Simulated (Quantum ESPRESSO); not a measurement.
# Energy and gap at +3 % biaxial strain: 1T-SiSe2, 1 layer

**Set-up.** Quantum ESPRESSO 7.5 driven by ASE, PBE, GBRV ultrasoft, ESM (bc1); atomic heights clamped; cell area 10.657 Å² at zero strain.

| strain (%) | energy (meV a cell) | gap on the mesh (eV) |
| --- | --- | --- |
| −3 | 82.36 | 0.406 |
| −1.5 | 19.92 | 0.450 |
| 0 | 0.00 | 0.490 |
| +1.5 | 17.60 | 0.526 |

To predict: What are energy and gap at +3 %, and how stiff is the sheet?

**Worked estimate.** About zero, E'' = (19.92 + 17.60 − 2 × 0.00)/1.5² = 16.68 meV per %² and E' = (17.60 − 19.92)/3 = −0.77 meV per %. With E = A K ε², where K = (C11 + C22)/2 + C12 (C11 + C12 for a hexagonal sheet), K = 16.68 × 10/(2 × 10.657) × 16.02 = 125 N/m. The parabola gives E(+3 %) = 0.00 + 3 × (−0.77) + 4.5 × 16.68 = 72.7 meV. Continuing the last slope, the gap is 2 × 0.526 − 0.490 = 0.562 eV.

**The withheld run.** E = 68.2 meV and the gap 0.557 eV. The parabola misses by +4.5 meV, too high, since bonds soften under tension. The gap's line misses by +0.005 eV.

**Limits.** Clamped heights stiffen sheets with several planes. Semilocal gap, no spin-orbit coupling.

Measured cost: 2.9 min on 2 MPI ranks of Arm Neoverse V2, shared host (Quantum ESPRESSO, whole script of 5 runs, PBE, SiSe2, k-mesh 12×12×1, cutoff 40 Ry).
